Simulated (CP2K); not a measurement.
# Near-edge X-ray absorption of 3-ethynylthiophene by TDDFT, part 2 of 2

Where do the core excitations of 3-ethynylthiophene lie (S L₂,₃ edge), and which settings decide that?

CP2K 2026.2; core excitations of 3-ethynylthiophene by linear-response TDDFT with core-valence separation.

So far. Step 2 (Relaxing the start structure): The optimisation converged. Bond lengths (Å): C1–C2 1.215, C2–C3 1.420, C3–C4 1.436, C3–C7 1.390, C4–C5 1.372, C5–S6 1.720, S6–C7 1.710, C–H 1.069 to 1.087. Step 4 (GW2X correction, S L₂,₃ edge): The lowest line over the strength cut lies at 167.18 eV, against 164.28 eV (PBEh(45%), aug-cc-pVDZ).

**5. Another functional, S L₂,₃ edge**

Level of this step: core excitations by linear-response TDDFT with core-valence separation, all-electron GAPW, PBE, spin-orbit coupling (CP2K).

Changed: functional from PBEh(45%) to PBE.

run.inp

```
&GLOBAL
  PROJECT mol
  RUN_TYPE ENERGY
  PRINT_LEVEL LOW
  PREFERRED_DIAG_LIBRARY SCALAPACK
&END GLOBAL
&FORCE_EVAL
  &DFT
    BASIS_SET_FILE_NAME EMSL_BASIS_SETS
    POTENTIAL_FILE_NAME POTENTIAL
    AUTO_BASIS RI_XAS MEDIUM
    CHARGE 0
    &MGRID
      CUTOFF 300
      REL_CUTOFF 50
      NGRIDS 5
    &END MGRID
    &QS
      METHOD GAPW
    &END QS
    &POISSON
      PERIODIC NONE
      PSOLVER WAVELET
    &END POISSON
    &SCF
      SCF_GUESS ATOMIC
      EPS_SCF 1.0E-07
      MAX_SCF 60
    &END SCF
    &RELATIVISTIC
      METHOD ZORA
      ZORA_TYPE MP
      TRANSFORMATION ATOM
    &END RELATIVISTIC
    &XC
      &XC_FUNCTIONAL
        &PBE
        &END PBE
      &END XC_FUNCTIONAL
    &END XC
    &XAS_TDP
      &DONOR_STATES
        DEFINE_EXCITED BY_INDEX
        ATOM_LIST 6
        STATE_TYPES 2p
        N_SEARCH 11
        LOCALIZE
      &END DONOR_STATES
      TAMM_DANCOFF T
      N_EXCITED 16
      EXCITATIONS RCS_SINGLET
      EXCITATIONS RCS_TRIPLET
      SOC
      GRID S 150 200
      &KERNEL
        RI_REGION 3
        &XC_FUNCTIONAL
          &PBE
          &END PBE
        &END XC_FUNCTIONAL
      &END KERNEL
    &END XAS_TDP
    &LOCALIZE
    &END LOCALIZE
  &END DFT
  &SUBSYS
    &CELL
      ABC 14 14 14
      PERIODIC NONE
    &END CELL
    &TOPOLOGY
      &CENTER_COORDINATES
      &END CENTER_COORDINATES
    &END TOPOLOGY
    &COORD
      C     2.169808    1.122454   -1.456856
      C     1.248801    0.686993   -0.794132
      C     0.176414    0.183662   -0.010996
      C    -0.609270   -0.970057   -0.347066
      C    -1.582776   -1.232271    0.583616
      S    -1.556617   -0.090461    1.869040
      C    -0.241055    0.759030    1.182978
      H     2.981948    1.505402   -2.037811
      H    -0.446577   -1.566254   -1.241498
      H    -2.314795   -2.033960    0.583555
      H     0.174119    1.635461    1.669169
    &END COORD
    &KIND C
      BASIS_SET aug-cc-pVDZ
      POTENTIAL ALL
    &END KIND
    &KIND S
      BASIS_SET aug-cc-pVDZ
      POTENTIAL ALL
    &END KIND
    &KIND H
      BASIS_SET aug-cc-pVDZ
      POTENTIAL ALL
    &END KIND
  &END SUBSYS
&END FORCE_EVAL
```

Command:

```bash
$ OMP_NUM_THREADS=2 cp2k.psmp -i run.inp -o run.out
```

Numbers of over 12 decimals in the logs are rounded to 6 here.

The program printed:

```text
 [... SCF ...]
 Total energy:                                              -630.378426
 [...]
  # Start of calculations for donor state of type 2p for atom   6 of kind S
    The following localized MO(s) have been associated with the donor state(s)
    based on the overlap with the components of a minimal STO basis:
                                             Spin   MO index     overlap(sum)
                                                1          9          1.71818
[...]
1        11      1.000
    Calculations done:
    First singlet XAS excitation energy (eV):                155.023228
    First triplet XAS excitation energy (eV):                154.838004
    First SOC XAS excitation energy (eV):                    154.506839
  !===========================================================================!
  !     End of TDDFPT driven X-rays absorption spectroscopy calculations      !
  !===========================================================================!
 ENERGY| Total FORCE_EVAL ( QS ) energy [hartree]           -630.378426
```

Elapsed: 82 s, on 2 threads of Arm Neoverse V1, shared host; peak memory 1.5 GiB.

The lowest line over the strength cut lies at 155.78 eV, against 164.28 eV (PBEh(45%), aug-cc-pVDZ).

**6. Another basis, S L₂,₃ edge**

Changed: basis from aug-cc-pVDZ to 6-311G**.

run.inp

```
&GLOBAL
  PROJECT mol
  RUN_TYPE ENERGY
  PRINT_LEVEL LOW
  PREFERRED_DIAG_LIBRARY SCALAPACK
&END GLOBAL
&FORCE_EVAL
  &DFT
    BASIS_SET_FILE_NAME EMSL_BASIS_SETS
    POTENTIAL_FILE_NAME POTENTIAL
    AUTO_BASIS RI_XAS MEDIUM
    CHARGE 0
    &MGRID
      CUTOFF 300
      REL_CUTOFF 50
      NGRIDS 5
    &END MGRID
    &QS
      METHOD GAPW
    &END QS
    &POISSON
      PERIODIC NONE
      PSOLVER WAVELET
    &END POISSON
    &SCF
      SCF_GUESS ATOMIC
      EPS_SCF 1.0E-07
      MAX_SCF 60
    &END SCF
    &RELATIVISTIC
      METHOD ZORA
      ZORA_TYPE MP
      TRANSFORMATION ATOM
    &END RELATIVISTIC
    &XC
      &XC_FUNCTIONAL
        &HYB_GGA_XC_PBEH
          _BETA 0.45
        &END HYB_GGA_XC_PBEH
      &END XC_FUNCTIONAL
      &HF
        FRACTION 0.45
        &MEMORY
          MAX_MEMORY 4800
        &END MEMORY
      &END HF
    &END XC
    &XAS_TDP
      &DONOR_STATES
        DEFINE_EXCITED BY_INDEX
        ATOM_LIST 6
        STATE_TYPES 2p
        N_SEARCH 11
        LOCALIZE
      &END DONOR_STATES
      TAMM_DANCOFF T
      N_EXCITED 16
      EXCITATIONS RCS_SINGLET
      EXCITATIONS RCS_TRIPLET
      SOC
      GRID S 150 200
      &KERNEL
        RI_REGION 3
        &XC_FUNCTIONAL
          &HYB_GGA_XC_PBEH
            _BETA 0.45
          &END HYB_GGA_XC_PBEH
        &END XC_FUNCTIONAL
        &EXACT_EXCHANGE
          FRACTION 0.45
        &END EXACT_EXCHANGE
      &END KERNEL
    &END XAS_TDP
    &LOCALIZE
    &END LOCALIZE
  &END DFT
  &SUBSYS
    &CELL
      ABC 14 14 14
      PERIODIC NONE
    &END CELL
    &TOPOLOGY
      &CENTER_COORDINATES
      &END CENTER_COORDINATES
    &END TOPOLOGY
    &COORD
      C     2.169808    1.122454   -1.456856
      C     1.248801    0.686993   -0.794132
      C     0.176414    0.183662   -0.010996
      C    -0.609270   -0.970057   -0.347066
      C    -1.582776   -1.232271    0.583616
      S    -1.556617   -0.090461    1.869040
      C    -0.241055    0.759030    1.182978
      H     2.981948    1.505402   -2.037811
      H    -0.446577   -1.566254   -1.241498
      H    -2.314795   -2.033960    0.583555
      H     0.174119    1.635461    1.669169
    &END COORD
    &KIND C
      BASIS_SET 6-311G**
      POTENTIAL ALL
    &END KIND
    &KIND S
      BASIS_SET 6-311G**
      POTENTIAL ALL
    &END KIND
    &KIND H
      BASIS_SET 6-311G**
      POTENTIAL ALL
    &END KIND
  &END SUBSYS
&END FORCE_EVAL
```

The program printed:

```text
 [... SCF ...]
 Total energy:                                              -630.524583
 [...]
  # Start of calculations for donor state of type 2p for atom   6 of kind S
    The following localized MO(s) have been associated with the donor state(s)
    based on the overlap with the components of a minimal STO basis:
                                             Spin   MO index     overlap(sum)
                                                1          9          1.71788
[...]
1        11      1.000
    Calculations done:
    First singlet XAS excitation energy (eV):                164.027381
    First triplet XAS excitation energy (eV):                163.703612
    First SOC XAS excitation energy (eV):                    163.398824
  !===========================================================================!
  !     End of TDDFPT driven X-rays absorption spectroscopy calculations      !
  !===========================================================================!
 ENERGY| Total FORCE_EVAL ( QS ) energy [hartree]           -630.524583
```

The job ended after 68 s (2 threads; peak memory 1.7 GiB; 1.8 min of CPU time).

The lowest line over the strength cut lies at 163.65 eV, against 164.28 eV (PBEh(45%), aug-cc-pVDZ).

| atom | energy (eV) | states | strength, one atom |
| --- | --- | --- | --- |
| S6 (bonded to 2 C) | 163.65 | 3 | 0.0004 |
|  | 163.82 | 1 | 0.0030 |
|  | 164.14 | 1 | 0.0028 |
|  | 164.72 | 2 | 0.0004 |

**7. A changed run, S L₂,₃ edge**

In this try the input is made faulty on purpose, to show what that does.

run.inp

```
&GLOBAL
  PROJECT mol
  RUN_TYPE ENERGY
  PRINT_LEVEL LOW
  PREFERRED_DIAG_LIBRARY SCALAPACK
&END GLOBAL
&FORCE_EVAL
  &DFT
    BASIS_SET_FILE_NAME EMSL_BASIS_SETS
    POTENTIAL_FILE_NAME POTENTIAL
    AUTO_BASIS RI_XAS MEDIUM
    CHARGE 0
    &MGRID
      CUTOFF 300
      REL_CUTOFF 50
      NGRIDS 5
    &END MGRID
    &QS
      METHOD GAPW
    &END QS
    &POISSON
      PERIODIC NONE
      PSOLVER WAVELET
    &END POISSON
    &SCF
      SCF_GUESS ATOMIC
      EPS_SCF 1.0E-07
      MAX_SCF 60
    &END SCF
    &RELATIVISTIC
      METHOD ZORA
      ZORA_TYPE MP
      TRANSFORMATION ATOM
    &END RELATIVISTIC
    &XC
      &XC_FUNCTIONAL
        &HYB_GGA_XC_PBEH
          _BETA 0.45
        &END HYB_GGA_XC_PBEH
      &END XC_FUNCTIONAL
      &HF
        FRACTION 0.45
        &MEMORY
          MAX_MEMORY 4800
        &END MEMORY
      &END HF
    &END XC
    &XAS_TDP
      &DONOR_STATES
        DEFINE_EXCITED BY_INDEX
        ATOM_LIST 6
        STATE_TYPES 2p
        N_SEARCH 11
        LOCALIZE
      &END DONOR_STATES
      TAMM_DANCOFF T
      N_EXCITED 16
      EXCITATIONS RCS_SINGLET
      EXCITATIONS RCS_TRIPLET
      SOC
      GRID S 150 200
      &KERNEL
        RI_REGION 3
        &XC_FUNCTIONAL
          &HYB_GGA_XC_PBEH
            _BETA 0.45
          &END HYB_GGA_XC_PBEH
        &END XC_FUNCTIONAL
        &EXACT_EXCHANGE
          FRACTION 0.45
        &END EXACT_EXCHANGE
      &END KERNEL
    &END XAS_TDP
    &LOCALIZE
    &END LOCALIZE
  &END DFT
  &SUBSYS
    &CELL
      ABC 14 14 14
      PERIODIC NONE
    &END CELL
    &TOPOLOGY
      &CENTER_COORDINATES
      &END CENTER_COORDINATES
    &END TOPOLOGY
    &COORD
      C     2.169808    1.122454   -1.456856
      C     1.248801    0.686993   -0.794132
      C     0.176414    0.183662   -0.010996
      C    -0.609270   -0.970057   -0.347066
      C    -1.582776   -1.232271    0.583616
      S    -1.556617   -0.090461    1.869040
      C    -0.241055    0.759030    1.182978
      H     2.981948    1.505402   -2.037811
      H    -0.446577   -1.566254   -1.241498
      H    -2.314795   -2.033960    0.583555
      H     0.174119    1.635461    1.669169
    &END COORD
    &KIND C
      BASIS_SET 3-21G*
      POTENTIAL ALL
    &END KIND
    &KIND S
      BASIS_SET 3-21G*
      POTENTIAL ALL
    &END KIND
    &KIND H
      BASIS_SET 3-21G*
      POTENTIAL ALL
    &END KIND
  &END SUBSYS
&END FORCE_EVAL
```

The program printed:

```text
 [... SCF ...]
 Total energy:                                              -627.104086
 [...]
  # Start of calculations for donor state of type 2p for atom   6 of kind S
    The following localized MO(s) have been associated with the donor state(s)
    based on the overlap with the components of a minimal STO basis:
                                             Spin   MO index     overlap(sum)
                                                1          9          1.71762
[...]
1        11      1.000
    Calculations done:
    First singlet XAS excitation energy (eV):                162.908740
    First triplet XAS excitation energy (eV):                162.571313
    First SOC XAS excitation energy (eV):                    162.315782
  !===========================================================================!
  !     End of TDDFPT driven X-rays absorption spectroscopy calculations      !
  !===========================================================================!
 ENERGY| Total FORCE_EVAL ( QS ) energy [hartree]           -627.104086
```

Wall time 45 s (2 threads); peak memory 1.5 GiB.

The input has a fault: the basis is far too small. The lowest line over the strength cut lies at 162.51 eV, against 164.28 eV (PBEh(45%), aug-cc-pVDZ).

| atom | energy (eV) | states | strength, one atom |
| --- | --- | --- | --- |
| S6 (bonded to 2 C) | 162.51 | 1 | 0.0018 |
|  | 162.60 | 2 | 0.0016 |
|  | 162.62 | 1 | 0.0005 |
|  | 162.94 | 1 | 0.0022 |

**8. The S L₂,₃ edge level by level**

| level | exact exchange (%) | S6 (eV) |
| --- | --- | --- |
| PBE | 0 | 154.7 |
| PBEh(45%) | 45 | 164.7 |
| PBEh(45%) + GW2X | 45 | 167.7 |

First maxima of the broadened partial spectra.

**9. Outcome**

| Item | Value |
| --- | --- |
| S L₂,₃ edge, leading lines, PBEh(45%) + GW2X | S6 168.93 eV |

Lines are vertical, at one geometry, with no vibrational structure. GW2X ionisation energies and lines can be off by 1 to 2 eV either way, and a good line position may hide errors that cancel. Rydberg lines, and the discretised continuum above threshold, depend on the basis and the box.

[Banner, clock and machine lines of the logs are left out without a mark of their own.]

[Logs are printed without paths, hosts, clocks, repeated set-up lines and the standing remarks that a program may print on its own settings, such as how far it seeks lower states.]

[Hosts, paths, dates, database ids (printed as entryN), source tags and the programs' standing remarks are cut or masked in the printed files.]
